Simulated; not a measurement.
# SiC/Be2C/NbB2: a contact from a semiconductor to a metal, part 3 of 5

Is SiC/Be2C/NbB2 a contact for electrons or for holes? The semiconductor is SiC zinc blende(111), undoped, with its far face capped by hydrogen, and the metal is NbB2 AlB2(0001), with Be2C fluorite(111) between them (whole trilayers). After relaxation the nearest pair at the metal is B–C at 1.86 Å, along the normal. The common net has a side of 3.097 Å, which strains the semiconductor by +0.0 %, the layer between by +1.1 % and the metal by -0.4 %, against typed lattice constants near PBE's. The first steps treat the bulk crystals alone.

PBE DFT, plane waves, PAW files (the session's first sound run).

So far. Step 4 (Relaxing the interfaces): The largest force component on a free atom ends at 0.019 eV/Å. At one or more of this run's solves the program warned of density in the dipole ramp over its bound, where dipole, forces and levels can be off.

## (5) The contact's transmission, atomic planes in the barrier 6, gap between the electrodes 7.53 Å

This step: PBE DFT, plane waves, PAW files; ballistic transmission by layer matching between semi-infinite leads.

System of this step: SiC/Be2C/NbB2. The cell holds 39 atoms: 9 C, 7 Si, 4 Be, 12 B, 6 Nb and 1 H. Cell: a = 3.097 Å, b = 3.097 Å, c = 56.849 Å, α = 90.0°, β = 90.0°, γ = 120.0°. Regions: left electrode, 14 atoms (7 C and 7 Si); barrier, 6 atoms (4 Be and 2 C); right electrode, 18 atoms (12 B and 6 Nb). Vacuum lies along c.

The semiconductor is one lead and the metal the other. The lead's open channels mark its band edges against the Fermi level.

input.yaml

```yaml
crystal:
  lattice:
    - [3.097, 0.0, 0.0]
    - [-1.5485, 2.6820806755, 0.0]
    - [0.0, 0.0, 56.8491921119]
  atoms:
    - { symbol: C, position: [0.66666667, 0.33333333, 0.1424822359] }
    - { symbol: Si, position: [0.0, 0.0, 0.1536012916] }
    - { symbol: C, position: [0.0, 0.0, 0.1869625941] }
    - { symbol: Si, position: [0.33333333, 0.66666667, 0.1980816498] }
    - { symbol: C, position: [0.33333333, 0.66666667, 0.2314429524] }
    - { symbol: Si, position: [0.66666667, 0.33333333, 0.2425620081] }
    - { symbol: C, position: [0.66666667, 0.33333333, 0.2759233106] }
    - { symbol: Si, position: [0.0, 0.0, 0.2870423663] }
    - { symbol: C, position: [0.0, 0.0, 0.3204036688] }
    - { symbol: Si, position: [0.33333333, 0.66666667, 0.3315227246] }
    - { symbol: C, position: [0.33333333, 0.66666667, 0.3648840271] }
    - { symbol: Si, position: [0.66666667, 0.33333333, 0.3760030828] }
    - { symbol: C, position: [0.66666667, 0.33333333, 0.4094920776] }
    - { symbol: Si, position: [0.0, 0.0, 0.4202680734] }
    - { symbol: Be, position: [0.33333333, 0.66666667, 0.4612124358] }
    - { symbol: C, position: [0.66666667, 0.33333333, 0.4719566066] }
    - { symbol: Be, position: [0.0, 0.0, 0.4812982173] }
    - { symbol: Be, position: [0.66666667, 0.33333333, 0.5044648229] }
    - { symbol: C, position: [0.0, 0.0, 0.5162337993] }
    - { symbol: Be, position: [0.33333333, 0.66666667, 0.5276389788] }
    - { symbol: B, position: [0.66666667, 0.33333333, 0.5564748977] }
    - { symbol: B, position: [0.0, 0.0, 0.5489021473] }
    - { symbol: Nb, position: [0.33333333, 0.66666667, 0.5835313441] }
    - { symbol: B, position: [0.66666667, 0.33333333, 0.6123565594] }
    - { symbol: B, position: [0.0, 0.0, 0.6123565594] }
    - { symbol: Nb, position: [0.33333333, 0.66666667, 0.641746631] }
    - { symbol: B, position: [0.66666667, 0.33333333, 0.6711367025] }
    - { symbol: B, position: [0.0, 0.0, 0.6711367025] }
    - { symbol: Nb, position: [0.33333333, 0.66666667, 0.7005267741] }
    - { symbol: B, position: [0.66666667, 0.33333333, 0.7299168457] }
    - { symbol: B, position: [0.0, 0.0, 0.7299168457] }
    - { symbol: Nb, position: [0.33333333, 0.66666667, 0.7593069173] }
    - { symbol: B, position: [0.66666667, 0.33333333, 0.7886969888] }
    - { symbol: B, position: [0.0, 0.0, 0.7886969888] }
    - { symbol: Nb, position: [0.33333333, 0.66666667, 0.8180870604] }
    - { symbol: B, position: [0.66666667, 0.33333333, 0.847477132] }
    - { symbol: B, position: [0.0, 0.0, 0.847477132] }
    - { symbol: Nb, position: [0.33333333, 0.66666667, 0.8768672036] }
    - { symbol: H, position: [0.66666667, 0.33333333, 0.1231327964] }
kpoints:
  mp_grid: { grid: [12, 12, 1] }
scf:
  occupations: { method: fermi_dirac, width: 0.1 }
  max_iter: 150
hamiltonian:
  xc: pbe
efield:
  axis: 3
  dipole_correction: true
output:
  transmission:
    kmesh: [18, 18]
    e_range: [-2.5, 2.5]
    de: 0.05
    leads: [[5, 7], [29, 32]]
  dos: { projected: true, e_range: [-6, 5], de: 0.05 }
  write_potential: true
  write_density: true
  volumetric_format: npy
  elf: true
```

The run is started by

```sh
$ dft run input.yaml --threads 4 --pin off --max-ram 16384MiB --backend cpu --events-out ev --progress --plain --runs-dir out
```

Numbers of over 12 decimals in the logs are rounded to 6 here.

Output:

```text
[...]
Crystal: 39 atoms, lattice volume = 472.212 Å³
Basis set: ecut = 420 eV, 9189 PW (Γ)
Bands: 133, of which v1, the nominal top of the filled ones, is band 94 counted from 1 (93 counted from 0)
Symmetry: 6 space group operations
[...]
k-points: 19 of 144 (time reversal used)
[...]
SCF iter   1: F=—  HF=-36292.934179 eV  |F-HF|=—  |Δ(HF+E_count)|=         —  Δρ=7.10e-3  dr2=3.72e1  ethr=1.77e-3  p=-0.154 e·Å  D=-5.90e-2 V/Å  ΔV_dip=3.35 eV  dr2_dipole=2.92e1  V_vac-E_F(+/−)=4.92/1.55 eV  ⟨swp⟩=11.9  Hψ=16280  notcnv=0  defer=145
[...]
SCF iter  14: F=-36292.631558 eV  HF=-36292.631558 eV  |F-HF|=3.06e-8  |Δ(HF+E_count)|=   6.17e-8  Δρ=1.63e-6  dr2=3.44e-8  ethr=5.35e-11  p=-0.063 e·Å  D=-2.42e-2 V/Å  ΔV_dip=1.38 eV  dr2_dipole=6.96e-9  V_vac-E_F(+/−)=4.57/3.22 eV  ⟨swp⟩=21.1  Hψ=12023  notcnv=0
[...]
SCF 1 converged in 14 iterations: F = -36292.631558 eV  dr2 = 3.44e-8
[...]
transmission: 174 of 1739 steps passed
transmission: 348 of 1739 steps passed
[...]
transmission: 1739 of 1739 steps passed
WARN: The output density's exchange-correlation potential varies sharply where the density is thin. Do not read a vacuum level from v_tot or v_xc, or from such a field of the output density. On a cell that repeats whose density bears no net charge and no dipole along the vacuum's axis use v_es (v_loc + v_h of the components); under efield.dipole_correction with no amplitude use v_es + v_field, which holds any externa [...]
SCF converged after 14 iterations
Free energy (F): -36292.631558 eV
[...]
Internal energy: -36292.375496 eV  (E = F + TS)
E sigma→0 (E₀):  -36292.503527 eV
Entropy (-TS):   -0.256062 eV (-6.566 meV/atom)
Fermi energy:    9.583793 eV
Dipole field:    D = -0.024263 V/Å  (p = -0.063317 e·Å, saw-weighted, corrected)
Work function:   Φ+ = 4.5746 eV (in doubt: plateau slope 1.6e-1 eV/Å)   Φ− = 3.2202 eV
[...]
--- Band table (eV; the first three rows and the last of 19) ---
  k-point 0: bands = [... 90 lower, 8.8233, 8.9100, 8.9100, 9.1173, 9.1173, 9.1991, 9.3321, 9.6350, ... 35 higher]
  k-point 1: bands = [... 90 lower, 8.7800, 8.8717, 9.0525, 9.3243, 9.4037, 9.4250, 9.4619, 9.7565, ... 35 higher]
  k-point 2: bands = [... 90 lower, 9.0383, 9.0564, 9.2265, 9.3614, 9.5559, 9.7122, 9.7216, 9.8639, ... 35 higher]
  k-point 18: bands = [... 90 lower, 8.9179, 9.3807, 9.7301, 9.9657, 10.2400, 10.7292, 10.8004, 10.8070, ... 35 higher]
--- Transmission ---
  basis      : 73 plane waves across, 47 finite elements along
  points     : 37, standing for a mesh of 18 x 18
  energies   : 101 from -2.500000 to 2.500000 eV about the Fermi level, 0.050000 eV apart; the leads are filled to 0.000000 eV, and channels, transmission and decay are at 0.000000 eV
  crystal 0  : C1Si1, at the sites [5, 7], period 2.5287 Å, over 16.44 Å; its Hamiltonian steps by up to 12.8 meV
    offset         : up to 0.0000 Å between an atom of the period and one for which it stands
    channels       : 0.000000e0 a spin
    conductance    : none, the energies end too early or step too widely for 300 K: set another output.transmission.e_range or a lower de, or, where they end at an eighth of basis.ecutwfc, a higher one
    slowest decay  : 0.1594 /Å at (0.5000, 0.0000)
  crystal 1  : Nb1B2, at the sites [29, 32], period 3.3416 Å, over 16.71 Å; its Hamiltonian steps by up to 18.2 meV
[...]
channels       : 1.330247e0 a spin
[...]
slowest decay  : 0.0375 /Å at (0.3333, 0.3333)
  junction   : crystal 0 to crystal 1, 16.95 to 39.56 Å
    transmission   : 0.000000e0 a spin
[...]
```

The job ended after 2.6 min (4 threads of Arm Neoverse V2, shared host; peak memory 2.4 GiB).

Numbers from this step:

```yaml
free_energy: -36292.6316 eV
fermi_energy: 9.584 eV
level_to_which_the_leads_are_filled: 0 eV from the Fermi level
transmission_at_the_fermi_level_a_spin_zone_mean: 0
channels_of_the_lower_lead: 0
channels_of_the_upper_lead: 1.330
potential_step_in_the_lower_lead: 12.8 meV
potential_step_in_the_upper_lead: 18.2 meV
```

One spin. Table of transmission, zone mean by energy, zero at the Fermi level:

```tsv
energy (eV)	transmission, zone mean
-2.400	0.168
-2.200	0.0493
-2.100	0.0646
-2.000	0.0265
-1.800	0.0124
-1.600	0.0132
-1.400	0.0102
-1.200	0.0152
-1.000	8.2e-5
-0.800	0
-0.600	0
-0.400	0
-0.200	0
0.000	0
0.200	0
0.400	0
0.600	1.5e-4
0.800	3.5e-4
1.000	8.6e-4
1.200	0.00156
1.400	0.00226
1.600	0.00286
1.800	0.00301
2.000	0.00805
2.200	0.0495
2.400	0.0962
```

One spin. Open channels, zone mean against energy, zero at the Fermi level:

```tsv
energy (eV)	lower lead	upper lead
-2.50	1.50	0.546
-2.35	1.35	0.528
-2.25	1.35	0.343
-2.10	1.17	0.269
-1.95	0.972	0.231
-1.80	0.75	0.188
-1.70	0.620	0.207
-1.55	0.472	0.324
-1.40	0.380	0.509
-1.30	0.287	0.528
-1.15	0.157	0.682
-1.00	0.00926	0.756
-0.90	0	0.830
-0.75	0	0.904
-0.60	0	1.07
-0.45	0	0.997
-0.35	0	1.03
-0.20	0	1.27
-0.05	0	1.33
0.00	0	1.33
0.05	0	1.38
0.20	0	1.58
0.35	0	1.69
0.45	0.00926	1.76
0.60	0.0278	1.79
0.75	0.0648	2.00
0.90	0.120	1.96
1.00	0.139	2.05
1.15	0.176	1.97
1.30	0.176	1.85
1.40	0.213	1.79
1.55	0.306	1.77
1.70	0.343	1.75
1.80	0.343	1.78
1.95	0.361	1.78
2.10	0.472	1.74
2.25	0.528	1.97
2.35	0.565	1.97
2.50	0.602	1.99
```

Projected DOS an atom over height of the atomic layer and energy from the Fermi level. Layers: H C Si C Si C Si C Si C Si C Si C Si Be C Be Be C Be B2 Nb B2 Nb B2 Nb B2 Nb B2 Nb B2 Nb; projections on atoms miss part of the total, and the computed bands can run out at the top of the range; a column is the mean of 3 neighbouring layers, the last of those left over.

Values in states/eV, 22 rows by 11 columns, each cell a mean:
```
0.26 0.26 0.34 0.27 0.28 0.06 0.07 0.23 0.37 0.32 0.30
0.26 0.27 0.29 0.25 0.30 0.05 0.08 0.31 0.40 0.33 0.38
0.24 0.29 0.39 0.29 0.26 0.05 0.12 0.40 0.46 0.35 0.74
0.16 0.14 0.17 0.15 0.19 0.04 0.08 0.51 0.62 0.38 0.73
0.14 0.17 0.18 0.16 0.23 0.05 0.06 0.63 1.05 0.69 1.07
0.04 0.09 0.10 0.08 0.22 0.06 0.05 0.68 1.08 0.62 0.73
0.03 0.08 0.09 0.08 0.13 0.04 0.06 0.65 0.77 0.49 0.85
0.01 0.03 0.04 0.03 0.04 0.02 0.04 0.44 0.80 0.50 1.08
0.00 0.02 0.03 0.02 0.07 0.03 0.03 0.33 0.75 0.42 0.82
0.00 0.00 0.00 0.02 0.27 0.07 0.04 0.30 0.63 0.41 0.81
0.00 0.00 0.00 0.03 0.36 0.07 0.04 0.20 0.41 0.29 0.82
0.01 0.01 0.00 0.02 0.15 0.08 0.09 0.34 0.36 0.20 0.75
0.13 0.15 0.09 0.14 0.07 0.12 0.10 0.23 0.21 0.13 0.43
0.20 0.36 0.27 0.35 0.13 0.18 0.16 0.23 0.15 0.08 0.17
0.31 0.61 0.42 0.59 0.33 0.46 0.25 0.29 0.24 0.13 0.38
0.34 0.64 0.41 0.62 0.38 0.40 0.15 0.23 0.29 0.20 0.50
0.33 0.63 0.46 0.62 0.41 0.32 0.16 0.31 0.47 0.31 0.52
0.32 0.63 0.50 0.61 0.47 0.31 0.22 0.51 0.69 0.53 0.59
0.32 0.60 0.47 0.56 0.48 0.24 0.24 0.57 0.78 0.68 0.60
0.33 0.43 0.34 0.44 0.40 0.26 0.33 0.58 0.87 0.75 0.58
0.35 0.34 0.33 0.38 0.35 0.25 0.30 0.47 0.49 0.47 0.42
0.41 0.34 0.32 0.40 0.34 0.24 0.27 0.44 0.40 0.39 0.33
```
Columns: height of the atomic layer (Å) from 7.94 to 48.2 (not evenly spaced); rows upwards: energy from the Fermi level (eV) from -6 to 5.

Electrostatic potential energy in the ca plane at fractional y = 0.333, with atoms of C and Si and Be and B and H within 0.2 Å of it. With pseudopotentials it is smooth inside the atoms' cores, unlike the true potential.

Ten even steps from '0' (-48 eV) to '9' (13 eV), each cell a mean:
```
99999999998656898788999999878998788999987888
99999999986102685127999998414885347999851379
99999999984000572006999997101773037999830069
99999999986202685238999998524886458999852379
99999899998767899888999999888998889999988888
99988889999999999988899999999999999889989987
89987789999999999877899998888899998888889987
99998889999889999988899999999999999889989988
```
Columns run along c (16.0 Å, from fractional 0.30 to 0.58 of the cell; values clipped at the 3rd and 97th percentile), rows up along a (3.1 Å). Atoms in or near the plane, at fractional coordinates: Si at (0.38, 0.67), C at (0.41, 0.67), C at (0.47, 0.67), Be at (0.50, 0.67), B at (0.56, 0.67).

ELF in the ca plane at fractional y = 0.333, with atoms of C and Si and Be and B and H within 0.2 Å of it. It is the smooth field of the valence electrons, not physical close to the nuclei.

Ten even steps from '0' (0.00) to '9' (0.92), each cell a mean:
```
11245421247864567898531247888753366422677763
10011100134323797567510158746872012212652376
10000000122133896036410157404872001102530167
10011110135423787577510158757862023212663476
11356531257864467888531247888743466523677753
34689853357874124566554334665423588754567522
45799953456763102333565323443213688864566412
34689842357874224676554235676433578744577532
```
Columns run along c (16.0 Å, from fractional 0.30 to 0.58 of the cell), rows up along a (3.1 Å). Atoms in or near the plane, at fractional coordinates: Si at (0.38, 0.67), C at (0.41, 0.67), C at (0.47, 0.67), Be at (0.50, 0.67), B at (0.56, 0.67).

Valence density in the ca plane at fractional y = 0.333, with atoms of C and Si and Be and B and H within 0.2 Å of it. It is the smooth field of the valence electrons, not physical close to the nuclei.

Values in e/Å³, 5 rows by 16 columns, each cell a mean:
```
0.1 0.2 1.0 0.5 0.3 0.2 0.3 0.6 0.4 0.3 0.6 0.4 0.3 0.6 0.5 0.3
0.1 0.3 1.6 0.7 0.2 0.2 0.4 0.6 0.4 0.3 0.6 0.4 0.3 0.5 0.5 0.2
0.1 0.2 1.0 0.5 0.3 0.2 0.3 0.6 0.4 0.4 0.6 0.4 0.3 0.5 0.5 0.3
0.2 0.2 0.4 0.2 0.3 0.5 0.3 0.4 0.5 0.5 0.5 0.4 0.7 0.4 0.4 0.7
0.2 0.2 0.3 0.2 0.3 0.5 0.3 0.4 0.5 0.5 0.4 0.4 0.6 0.4 0.4 0.7
```
Columns run along c (16.0 Å, from fractional 0.43 to 0.71 of the cell), rows up along a (3.1 Å). Atoms in or near the plane, at fractional coordinates: C at (0.47, 0.67), Be at (0.50, 0.67), B at (0.56, 0.67), B at (0.61, 0.67), B at (0.67, 0.67).

The semiconductor's channels close between -1.00 and +0.40 eV. In the worse lead the potential repeats within 18 meV, which the program lets pass. At one or more of this run's solves the program warned of density in the dipole ramp over its bound, where dipole, forces and levels can be off.

[end of part 3 of 5]

[Logs are printed without paths, hosts, clocks, repeated set-up lines and the standing remarks that a program may print on its own settings, such as how far it seeks lower states.]

[Hosts, paths, dates, database ids (printed as entryN), source tags and the programs' standing remarks are cut or masked in the printed files.]
